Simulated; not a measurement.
# Sc on Cr(100): change of the work function

Aim: the work function of Cr(100) at several coverages of Sc (hollow site), and the dipole that each adsorbate carries.

Program: an electronic-structure code. Level of theory: plane-wave DFT, PBE, built-in PAW. Results are calculated unless marked as measured.

Report form: the programs' logs are mostly left out.

## (1) The structure

The cell holds 5 atoms: 5 Cr. Cell: a = 2.880 Å, b = 2.880 Å, c = 23.760 Å, α = 90.0°, β = 90.0°, γ = 90.0°. Vacuum lies along c.

## (2) The clean slab

The bare slab comes first, as the zero from which every change is counted. The two lowest layers are held at bulk places and the upper ones relax. The dipole correction removes the false field that a one-sided slab makes across the periodic vacuum, so each face gets a flat vacuum level of its own.

File input.yaml:

```yaml
crystal:
  lattice:
    - [2.88, 0.0, 0.0]
    - [0.0, 2.88, 0.0]
    - [0.0, 0.0, 23.76]
  atoms:
    - { symbol: Cr, position: [0.0, 0.0, 0.3787878788], spin: 2.0 }
    - { symbol: Cr, position: [0.5, 0.5, 0.4393939394], spin: -2.0 }
    - { symbol: Cr, position: [0.0, 0.0, 0.5], spin: 2.0 }
    - { symbol: Cr, position: [0.5, 0.5, 0.5606060606], spin: -2.0 }
    - { symbol: Cr, position: [0.0, 0.0, 0.6212121212], spin: 2.0 }
magnetization:
  spin_polarized: true
kpoints:
  mp_grid: { grid: [10, 10, 1] }
hamiltonian:
  xc: pbe
scf:
  occupations: { method: fermi_dirac, width: 0.1 }
  convergence: { dr2_threshold: 1.0e-08 }
efield:
  axis: 3
  dipole_correction: true
  ramp_position: 0.97
  ramp_width: 0.06
relax:
  f_tol: 0.02
  max_steps: 60
  constraints: [{ sites: [0, 1] }]
output:
  write_potential: true
  write_density: true
  volumetric_format: npy
```

Command:

```console
$ dft run input.yaml --threads 4 --pin off --max-ram 12288MiB --backend cpu --events-out ev --progress --plain --runs-dir out
```

It took 42 s on 4 threads of Intel Xeon Platinum 8124M at 3.00GHz (Skylake/Cascade Lake), shared host; peak memory 0.76 GiB; 2.7 min of CPU time.

The steps of the relaxation:

| step | energy less that of the first step (eV) | largest force component (eV/Å) |
| --- | --- | --- |
| 1 | 0.0000 | 0.5129 |
| 2 | -0.0151 | 0.3112 |
| 3 | -0.0227 | 0.0241 |
| 4 | -0.0227 | 0.0157 |

Forces are held to the 8 operations that the run works with; a distortion that breaks them can't arise in this run.

The atoms that moved most (Å):

| atom | dx | dy | dz | length |
| --- | --- | --- | --- | --- |
| Cr5 | 0.000 | 0.000 | -0.061 | 0.061 |
| Cr4 | 0.000 | 0.000 | 0.034 | 0.034 |
| Cr3 | 0.000 | 0.000 | -0.006 | 0.006 |

This step gave:

| Property | Result |
| --- | --- |
| energy at zero smearing | -16885.4863 eV |
| total moment | 3.987 μB |
| site moments | 2.595, -1.526, 1.284, -1.434, 2.381 μB |
| work function, upper face | 3.697 eV |
| dipole along the normal | -2.74e-4 e·Å |

Running mean over 1.44 Å of the planar mean; the ramp of the sawtooth is left out. Electron's electrostatic potential energy less the Fermi level against z:

z (Å), electron's electrostatic potential energy less the Fermi level (eV) and a bar from the least value:
```
        3        3.7 ##############################
        4        3.7 ##############################
        5        3.7 ##############################
        6        3.6 ##############################
        7        3.1 #############################
        8       -1.4 ###################
        9       -8.9 ####
       10       -9.8 ##
       11       -9.9 #
       12       -9.7 ##
       13       -9.7 ##
       14      -10.6 
       15       -7.5 #######
       16        0.9 ########################
       17        3.4 #############################
       18        3.7 ##############################
       19        3.7 ##############################
       20        3.7 ##############################
```

Site moment by atom:

| atom | site moment (μB) |
| --- | --- |
| Cr1 | 2.60 |
| Cr2 | -1.53 |
| Cr3 | 1.28 |
| Cr4 | -1.43 |
| Cr5 | 2.38 |

The relaxation took 4 steps and lowered the energy by 0.023 eV; the largest force on the free atoms ends at 0.016 eV/Å.

The work function of the upper face is 3.70 eV.

## (3) The covered slab, coverage 0.25 ML

System of this step: Sc/Cr(100). The cell holds 21 atoms: 20 Cr and 1 Sc. Its edges and angles: a = 5.760 Å, b = 5.760 Å, c = 26.225 Å, α = 90.0°, β = 90.0°, γ = 90.0°. Vacuum lies along c.

The clean slab as it ended is repeated in the plane and the adsorbate is set on one face; the cell's size fixes the coverage, and the k-mesh shrinks with it to keep the sampling density about even. Adsorbate and upper layers relax, since the dipole depends on the height.

File input.yaml:

```yaml
crystal:
  lattice:
    - [5.76, 0.0, 0.0]
    - [0.0, 5.76, 0.0]
    - [0.0, 0.0, 26.2247068985]
  atoms:
    - { symbol: Cr, position: [0.0, 0.0, 0.3431878204], spin: 2.6 }
    - { symbol: Cr, position: [0.25, 0.25, 0.3980978716], spin: -1.53 }
    - { symbol: Cr, position: [0.0, 0.0, 0.4527630922], spin: 1.28 }
    - { symbol: Cr, position: [0.25, 0.25, 0.5092287504], spin: -1.43 }
    - { symbol: Cr, position: [0.0, 0.0, 0.560499069], spin: 2.38 }
    - { symbol: Cr, position: [0.0, 0.5, 0.3431878204], spin: 2.6 }
    - { symbol: Cr, position: [0.25, 0.75, 0.3980978716], spin: -1.53 }
    - { symbol: Cr, position: [0.0, 0.5, 0.4527630922], spin: 1.28 }
    - { symbol: Cr, position: [0.25, 0.75, 0.5092287504], spin: -1.43 }
    - { symbol: Cr, position: [0.0, 0.5, 0.560499069], spin: 2.38 }
    - { symbol: Cr, position: [0.5, 0.0, 0.3431878204], spin: 2.6 }
    - { symbol: Cr, position: [0.75, 0.25, 0.3980978716], spin: -1.53 }
    - { symbol: Cr, position: [0.5, 0.0, 0.4527630922], spin: 1.28 }
    - { symbol: Cr, position: [0.75, 0.25, 0.5092287504], spin: -1.43 }
    - { symbol: Cr, position: [0.5, 0.0, 0.560499069], spin: 2.38 }
    - { symbol: Cr, position: [0.5, 0.5, 0.3431878204], spin: 2.6 }
    - { symbol: Cr, position: [0.75, 0.75, 0.3980978716], spin: -1.53 }
    - { symbol: Cr, position: [0.5, 0.5, 0.4527630922], spin: 1.28 }
    - { symbol: Cr, position: [0.75, 0.75, 0.5092287504], spin: -1.43 }
    - { symbol: Cr, position: [0.5, 0.5, 0.560499069], spin: 2.38 }
    - { symbol: Sc, position: [0.25, 0.25, 0.6568121796] }
magnetization:
  spin_polarized: true
kpoints:
  mp_grid: { grid: [5, 5, 1] }
hamiltonian:
  xc: pbe
scf:
  occupations: { method: fermi_dirac, width: 0.1 }
  convergence: { dr2_threshold: 1.0e-08 }
efield:
  axis: 3
  dipole_correction: true
  ramp_position: 0.97
  ramp_width: 0.06
relax:
  f_tol: 0.02
  max_steps: 60
  constraints: [{ sites: [0, 1, 5, 6, 10, 11, 15, 16] }]
output:
  bader: true
  dos: { projected: true, e_range: [-8, 4] }
  write_potential: true
  write_density: true
  volumetric_format: npy
  elf: true
```

Elapsed: 13 min, on 4 threads; peak memory 4.5 GiB.

Relaxation path:

| step | energy less that of the first step (eV) | largest force component (eV/Å) |
| --- | --- | --- |
| 1 | 0.0000 | 1.7973 |
| 2 | -0.3657 | 1.5821 |
| 3 | -0.6593 | 1.1638 |
| 4 | -0.8505 | 0.6211 |
| 5 | -0.9322 | 0.1520 |
| 6 | -0.9272 | 0.2402 |
| 7 | -0.9417 | 0.0735 |
| 8 | -0.9443 | 0.0223 |
| 9 | -0.9444 | 0.0017 |

Relaxation step 6 was tried and not accepted.

Forces are held to the 8 operations that the run works with; a distortion that breaks them can't arise in this run.

The atoms that moved most (Å):

| atom | dx | dy | dz | length |
| --- | --- | --- | --- | --- |
| Sc21 | 0.000 | 0.000 | -0.815 | 0.815 |
| Cr20 | 0.029 | 0.029 | -0.028 | 0.050 |
| Cr15 | 0.029 | -0.029 | -0.028 | 0.050 |
| Cr10 | -0.029 | 0.029 | -0.028 | 0.050 |
| Cr5 | -0.029 | -0.029 | -0.028 | 0.050 |
| Cr19 | 0.000 | 0.000 | -0.041 | 0.041 |
| Cr4 | 0.000 | 0.000 | 0.035 | 0.035 |
| Cr9 | 0.000 | 0.000 | -0.007 | 0.007 |

Final coordinates:

```xyz
21
Lattice="5.7600 0.0000 0.0000 0.0000 5.7600 0.0000 0.0000 0.0000 26.2247" Properties=species:S:1:pos:R:3
Cr    0.0000    0.0000    9.0000
Cr    1.4400    1.4400   10.4400
Cr    0.0044    0.0044   11.8732
Cr    1.4400    1.4400   13.3892
Cr   -0.0289   -0.0289   14.6710
Cr    0.0000    2.8800    9.0000
Cr    1.4400    4.3200   10.4400
Cr    0.0044    2.8756   11.8732
Cr    1.4400    4.3200   13.3472
Cr   -0.0289    2.9089   14.6710
Cr    2.8800    0.0000    9.0000
Cr    4.3200    1.4400   10.4400
Cr    2.8756    0.0044   11.8732
Cr    4.3200    1.4400   13.3472
Cr    2.9089   -0.0289   14.6710
Cr    2.8800    2.8800    9.0000
Cr    4.3200    4.3200   10.4400
Cr    2.8756    2.8756   11.8732
Cr    4.3200    4.3200   13.3136
Cr    2.9089    2.9089   14.6710
Sc    1.4400    1.4400   16.4093
```

Numbers from this step:

```yaml
energy_at_zero_smearing: -69677.3885 eV
total_moment: 14.38 μB
work_function_upper_face: 2.875 eV
work_function_lower_face: 3.706 eV
dipole_along_the_normal: 0.1523 e·Å
step_between_the_vacuum_levels: -0.8305 eV
```

Running mean over 1.44 Å of the planar mean; the ramp of the sawtooth is left out. Table of electron's electrostatic potential energy less the Fermi level by z:

z (Å), electron's electrostatic potential energy less the Fermi level (eV) and a bar from the least value:
```
      3.5        3.7 ##############################
      4.0        3.7 ##############################
      4.5        3.7 ##############################
      5.0        3.7 ##############################
      5.5        3.7 ##############################
      6.0        3.6 ##############################
      6.5        3.5 ##############################
      7.0        3.1 #############################
      7.5        1.9 ##########################
      8.0       -1.4 ###################
      8.5       -5.9 ##########
      9.0       -8.9 ####
      9.5       -9.7 ##
     10.0       -9.8 ##
     10.5       -9.9 ##
     11.0       -9.9 ##
     11.5       -9.9 ##
     12.0       -9.7 ##
     12.5       -9.5 ###
     13.0       -9.7 ##
     13.5      -10.5 #
     14.0      -10.8 
     14.5      -10.1 #
     15.0       -7.5 #######
     15.5       -4.0 ##############
     16.0       -1.5 ###################
     16.5       -0.5 #####################
     17.0        0.5 #######################
     17.5        1.7 ##########################
     18.0        2.4 ###########################
     18.5        2.7 ############################
     19.0        2.8 ############################
     19.5        2.9 ############################
     20.0        2.9 ############################
     20.5        2.9 ############################
     21.0        2.9 ############################
     21.5        2.9 ############################
     22.0        2.9 ############################
     22.5        2.9 ############################
     23.0        2.9 ############################
```

The density of states has structure finer than the step of the table below, so its rows give means over 0.25 eV, whole bins alone (the curve runs from -8 to 1.98 eV). Peaks (eV: height): total -2.020: 62.9, 0.990: 63.3, 1.080: 64.7, 1.230: 80.0, 1.500: 64.1, 1.590: 59.2, 1.710: 63.8; up -2.830: 31.3, -2.320: 44.0, -2.110: 34.4, -1.950: 35.9, 1.110: 31.8, 1.260: 32.5, 1.710: 41.0; down -2.020: 35.3, 0.990: 39.4, 1.050: 42.6, 1.230: 49.5, 1.290: 45.5, 1.500: 34.7, 1.590: 36.4.

Density of states against energy, zero at the Fermi level; means over each step; values in states/eV a cell:

| energy (eV) | total | up | down |
| --- | --- | --- | --- |
| -7.50 | 0 | 0 | 0 |
| -7.25 | 0.0376 | 0.0322 | 0.00537 |
| -7.00 | 1.11 | 0.604 | 0.509 |
| -6.75 | 1.21 | 0.598 | 0.611 |
| -6.50 | 1.44 | 0.755 | 0.680 |
| -6.25 | 2.28 | 1.06 | 1.22 |
| -6.00 | 0.981 | 0.479 | 0.502 |
| -5.75 | 0.825 | 0.475 | 0.350 |
| -5.50 | 3.65 | 2.40 | 1.25 |
| -5.25 | 2.90 | 0.861 | 2.04 |
| -5.00 | 3.01 | 2.28 | 0.728 |
| -4.75 | 3.49 | 1.06 | 2.43 |
| -4.50 | 4.17 | 2.90 | 1.27 |
| -4.25 | 8.23 | 3.13 | 5.10 |
| -4.00 | 10.1 | 6.78 | 3.36 |
| -3.75 | 18.0 | 9.87 | 8.10 |
| -3.50 | 21.0 | 11.5 | 9.52 |
| -3.25 | 26.6 | 16.3 | 10.3 |
| -3.00 | 26.7 | 13.0 | 13.8 |
| -2.75 | 30.2 | 13.1 | 17.1 |
| -2.50 | 27.0 | 17.2 | 9.84 |
| -2.25 | 30.8 | 18.3 | 12.5 |
| -2.00 | 43.3 | 26.9 | 16.4 |
| -1.75 | 36.1 | 20.6 | 15.5 |
| -1.50 | 34.8 | 17.5 | 17.2 |
| -1.25 | 37.8 | 18.9 | 18.9 |
| -1.00 | 38.8 | 21.8 | 17.0 |
| -0.75 | 36.0 | 20.2 | 15.8 |
| -0.50 | 19.7 | 12.3 | 7.38 |
| -0.25 | 19.4 | 13.0 | 6.35 |
| 0.00 | 19.5 | 11.1 | 8.39 |
| 0.25 | 14.5 | 10.1 | 4.41 |
| 0.50 | 24.2 | 10.8 | 13.4 |
| 0.75 | 20.5 | 7.73 | 12.8 |
| 1.00 | 47.6 | 20.2 | 27.4 |
| 1.25 | 62.9 | 26.9 | 36.0 |
| 1.50 | 52.2 | 22.8 | 29.4 |
| 1.75 | 42.6 | 21.6 | 21.0 |

Projected DOS per atom over height of the atomic layer and energy from the Fermi level. Layers: Cr4 Cr4 Cr4 Cr4 Cr4 Sc from below.

Ten even steps from '_' (0.00 states/eV) to '@' (5.12 states/eV), each cell a mean:
```
----------@@
==++**++==**
--::--::::::
::......::==
..__..__::--
::......::::
==--::::--::
----------..
--------==..
::--::--::__
::--::--::__
..::::::::__
__::::::..__
____..______
____________
____________
____________
____________
____________
____________
____________
____________
```
Columns: height of the atomic layer (Å) from 9 to 16.4 (not evenly spaced); rows upwards: energy from the Fermi level (eV) from -7.96 to 1.95.

Projected DOS per atom, spin up over height of the atomic layer and energy from the Fermi level. Layers: Cr4 Cr4 Cr4 Cr4 Cr4 Sc from below.

Values in states/eV, 22 rows by 6 columns, each cell a mean:
```
0.35 1.31 0.50 1.31 0.60 3.54
0.44 1.64 1.46 1.72 0.82 2.23
0.30 0.94 0.57 0.96 0.32 0.38
0.69 0.55 0.28 0.40 0.52 0.55
0.82 0.32 0.44 0.25 0.67 0.64
0.92 0.31 0.70 0.32 1.05 0.67
1.76 0.42 0.85 0.51 1.37 0.57
1.39 0.46 0.91 0.47 1.18 0.42
1.67 0.66 1.37 0.79 1.61 0.46
1.13 0.56 0.87 0.63 0.99 0.15
0.80 0.47 0.54 0.47 0.64 0.12
0.81 0.57 0.86 0.61 0.72 0.18
0.36 0.43 0.82 0.50 0.42 0.12
0.17 0.17 0.35 0.19 0.17 0.06
0.09 0.11 0.13 0.11 0.09 0.03
0.07 0.10 0.09 0.10 0.07 0.03
0.07 0.10 0.09 0.10 0.07 0.02
0.01 0.03 0.04 0.03 0.01 0.00
0.02 0.06 0.08 0.06 0.02 0.01
0.01 0.04 0.05 0.04 0.01 0.00
0.00 0.00 0.00 0.00 0.00 0.00
0.00 0.00 0.00 0.00 0.00 0.00
```
Columns: height of the atomic layer (Å) from 9 to 16.4 (not evenly spaced); rows upwards: energy from the Fermi level (eV) from -7.96 to 1.95.

Projected DOS per atom, spin down over height of the atomic layer and energy from the Fermi level. Layers: Cr4 Cr4 Cr4 Cr4 Cr4 Sc from below.

Ten even steps from '_' (0.00 states/eV) to '@' (2.02 states/eV), each cell a mean:
```
**--++--**##
%%++@@******
**::**::====
::__....--##
____..__--++
..::..::::::
::++--++----
::**--++--..
..++::**::__
..++::==..__
::**::++::__
__--::--..__
__--::::____
__......____
____________
____________
____________
____________
____________
____________
____________
____________
```
Columns: height of the atomic layer (Å) from 9 to 16.4 (not evenly spaced); rows upwards: energy from the Fermi level (eV) from -7.96 to 1.95.

Site moment by atom:

| atom | site moment (μB) |
| --- | --- |
| Cr1 | 2.59 |
| Cr2 | -1.50 |
| Cr3 | 1.23 |
| Cr4 | -1.16 |
| Cr5 | 1.82 |
| Cr6 | 2.59 |
| Cr7 | -1.51 |
| Cr8 | 1.23 |
| Cr9 | -1.21 |
| Cr10 | 1.82 |
| Cr11 | 2.59 |
| Cr12 | -1.51 |
| Cr13 | 1.23 |
| Cr14 | -1.21 |
| Cr15 | 1.82 |
| Cr16 | 2.59 |
| Cr17 | -1.52 |
| Cr18 | 1.23 |
| Cr19 | -1.16 |
| Cr20 | 1.82 |
| Sc21 | 0.18 |

Spin density in the ca plane at fractional y = 0.250, with atoms of Cr and Sc within 0.2 Å of it.

Ten even steps from '0' (-2.0 e/Å³) to '9' (0.1 e/Å³), each cell a mean:
```
99999999999999999999999999999999999999999999
99999998889999998899999999999999999999999999
99999987458999975689999999999999999999999999
99999985027999851489999999999999999999999999
99999987458999975689999999999999999999999999
99999998889999998899999999999999999999999999
99999999999999999999999999999999999999999999
99999999999999999999999999999999999999999999
99999999999999999999999999999999999999999999
99999998778999987889999999999999999999999999
99999985137999963489999999999999999999999999
99999985137999963489999999999999999999999999
99999998778999987889999999999999999999999999
99999999999999999999999999999999999999999999
99999999999999999999999999999999999999999999
```
Columns run along c (16.0 Å, from fractional 0.29 to 0.90 of the cell), rows up along a (5.8 Å). Atoms in or near the plane, at fractional coordinates: Cr at (0.40, 0.25), Cr at (0.51, 0.25), Cr at (0.40, 0.75), Cr at (0.51, 0.75), Sc at (0.63, 0.25).

Electrostatic potential energy in the ca plane at fractional y = 0.250, with atoms of Cr and Sc within 0.2 Å of it. With pseudopotentials it is smooth inside the atoms' cores, unlike the true potential.

Values in eV, 8 rows by 16 columns, each cell a mean:
```
  6   4  -1  -6   3  -3  -4   4   6   6   6   6   6   6   6   6
  7   6 -20 -32   1 -24 -28   4   7   7   7   6   6   6   6   6
  7   5 -16 -27   2 -20 -24   4   7   7   7   6   6   6   6   6
  6   4   2   0   4   2   1   4   5   5   5   6   6   6   6   6
  6   4  -1  -5   3  -2  -4   4  -3  -7   3   5   6   6   6   6
  7   6 -20 -32   1 -23 -30   2 -23 -31  -1   5   6   6   6   6
  7   5 -16 -27   2 -18 -25   2 -19 -26   0   5   6   6   6   6
  6   4   2   0   4   2   1   4   1  -2   4   6   6   6   6   6
```
Columns run along c (16.0 Å, from fractional 0.29 to 0.90 of the cell; values clipped at the 3rd and 97th percentile), rows up along a (5.8 Å). Atoms in or near the plane, at fractional coordinates: Cr at (0.40, 0.25), Cr at (0.51, 0.25), Cr at (0.40, 0.75), Cr at (0.51, 0.75), Sc at (0.63, 0.25).

ELF in the ca plane at fractional y = 0.250, with atoms of Cr and Sc within 0.2 Å of it. It is the smooth field of the valence electrons, not physical close to the nuclei.

Values, 8 rows by 16 columns, each cell a mean:
```
0.31 0.41 0.33 0.26 0.42 0.29 0.28 0.42 0.44 0.34 0.21 0.08 0.01 0.00 0.00 0.00
0.36 0.48 0.42 0.64 0.28 0.48 0.57 0.34 0.34 0.22 0.10 0.02 0.00 0.00 0.00 0.00
0.35 0.47 0.37 0.51 0.33 0.40 0.46 0.37 0.36 0.27 0.12 0.03 0.00 0.00 0.00 0.00
0.30 0.38 0.38 0.31 0.43 0.34 0.33 0.43 0.44 0.29 0.22 0.11 0.02 0.00 0.00 0.00
0.31 0.41 0.32 0.26 0.42 0.29 0.28 0.46 0.29 0.25 0.10 0.15 0.05 0.01 0.00 0.00
0.36 0.47 0.42 0.65 0.29 0.46 0.60 0.30 0.45 0.56 0.10 0.13 0.07 0.01 0.00 0.00
0.35 0.47 0.37 0.51 0.33 0.38 0.48 0.35 0.43 0.57 0.08 0.14 0.07 0.01 0.00 0.00
0.30 0.38 0.38 0.31 0.43 0.34 0.33 0.46 0.30 0.16 0.13 0.15 0.04 0.00 0.00 0.00
```
Columns run along c (16.0 Å, from fractional 0.29 to 0.90 of the cell), rows up along a (5.8 Å). Atoms in or near the plane, at fractional coordinates: Cr at (0.40, 0.25), Cr at (0.51, 0.25), Cr at (0.40, 0.75), Cr at (0.51, 0.75), Sc at (0.63, 0.25).

The relaxation took 9 steps and lowered the energy by 0.94 eV; the largest force on the free atoms ends at 0.0017 eV/Å.

By hand: a sheet of dipoles makes a step −p/(ε₀A) in the electron's potential. With e/ε₀ = 180.95 V·Å, p = 0.1523 e·Å and A = 33.18 Å², that is −180.95 × (0.1523) / 33.18 = -0.831 eV, and the two vacuum levels of the run differ by -0.831 eV.

The covered face has 2.88 eV, -0.82 eV against the clean one; the bare back face has moved by +0.01 eV, a measure of how thin the slab is.

[end of part 1 of 3]

[Logs are printed without paths, hosts, clocks, repeated set-up lines and the standing remarks that a program may print on its own settings, such as how far it seeks lower states.]

[Hosts, paths, dates, database ids (printed as entryN), source tags and the programs' standing remarks are cut or masked in the printed files.]

[Maps of the electrostatic potential energy from the program leave out the sawtooth potential of an applied field or a dipole correction, so their vacuum need not be flat; planar profiles and work functions include it.]
